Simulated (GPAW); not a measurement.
# Ir chain with an Ag atom bridging one bond: current against bias, fitted and tested on a withheld row

System: Ir chain with an Ag atom bridging one bond, 16 Ir and 1 Ag in the cell. Cell as run: a = 9.000, b = 9.000, c = 37.000 Å, angles 90.0, 90.0, 90.0°, 17 atoms. From the study “Geometry or basis: what sets the conductance of an Ir chain with an Ag atom bridging one bond”.

Method: GPAW LCAO, PAW setups; relaxation of the junction within the symmetry of its start, lead ends held; GPAW LCAO, PAW setups; Landauer transmission from Green's functions with principal layers (ASE), zero bias (GPAW 26.7.0). Settings shared by all rows: DZP basis, PBE, grid spacing 0.2 Å, smearing width 0.1 eV, energies (-2, 2, 0.025) eV, broadening 0.0001 eV, 1×1×2 SCF mesh, 10 k-points along the leads, period 11.5 Å, temperature 300 K. The leads kept an estimated spacing and the cell its length, so the junction may be under some tension or compression. The geometry comes from the orbital basis, which tends to overbind, and kept the symmetry of the start, so a structure of lower symmetry may lie lower. The run had no spin polarisation, so a magnetic state, which chains and small molecules with open shells often have, wasn't tested. Spin-orbit coupling is left out, which matters for the heavy atoms here. The currents use the zero-bias T(E) throughout, which holds only while the bias is small against the distance to the nearest feature.

Current through one cell, from the zero-bias transmission. not self-consistent under bias; the bias window is split evenly.

Results; the value marked ? is withheld:

| bias (V) | current (μA) |
| --- | --- |
| 0.1 | 27.1 |
| 0.2 | 54.0 |
| 0.5 | 139.5 |
| 1 | ? |
| 1.5 | 431.2 |
| 2 | 555.5 |

**Question.** Choose a law, fit it, and give the withheld current (bias = 1 V).

**Law.** With a transmission fixed at zero bias and a window split evenly, the current is odd in the bias: the first term is the conductance and the next ones follow the change of the transmission across the window. In symbols, I = c1 V + c3 V³ + c5 V⁵, with current in μA.

**Fit.** Least squares on 5 rows gives c1 = 275.004, c3 = 11.808 and c5 = -2.7807.

```
bias (V)  computed     fit  computed − fit
     0.1      27.1   27.51           -0.41
     0.2      54.0   55.09           -1.09
     0.5     139.5  138.89            0.61
     1.5     431.2  431.24           -0.04
       2     555.5  555.49            0.01
```

In this fit the linear term is a conductance of 3.55 G₀ (G₀ = 77.48 μS).

**Prediction.** At bias = 1 V the law predicts 284.03 μA. The computed value is 289.0 μA, 4.97 above the prediction (1.7 % of it). The row lies between fitted rows, so this is an interpolation. The miss is 8.4 times the rms residual of the fit, 0.59.

Cost of the run (GPAW, transmission, PBE, LCAO, AgIr16, 17 atoms, k-mesh 1×1×2, basis dzp, transverse mesh 1×1): 5.6 min of wall time on 1 thread of Arm Neoverse V1, shared host.

[Logs are printed without paths, hosts, clocks, repeated set-up lines and the standing remarks that a program may print on its own settings, such as how far it seeks lower states.]

[Hosts, paths, dates, database ids (printed as entryN), source tags and the programs' standing remarks are cut or masked in the printed files.]
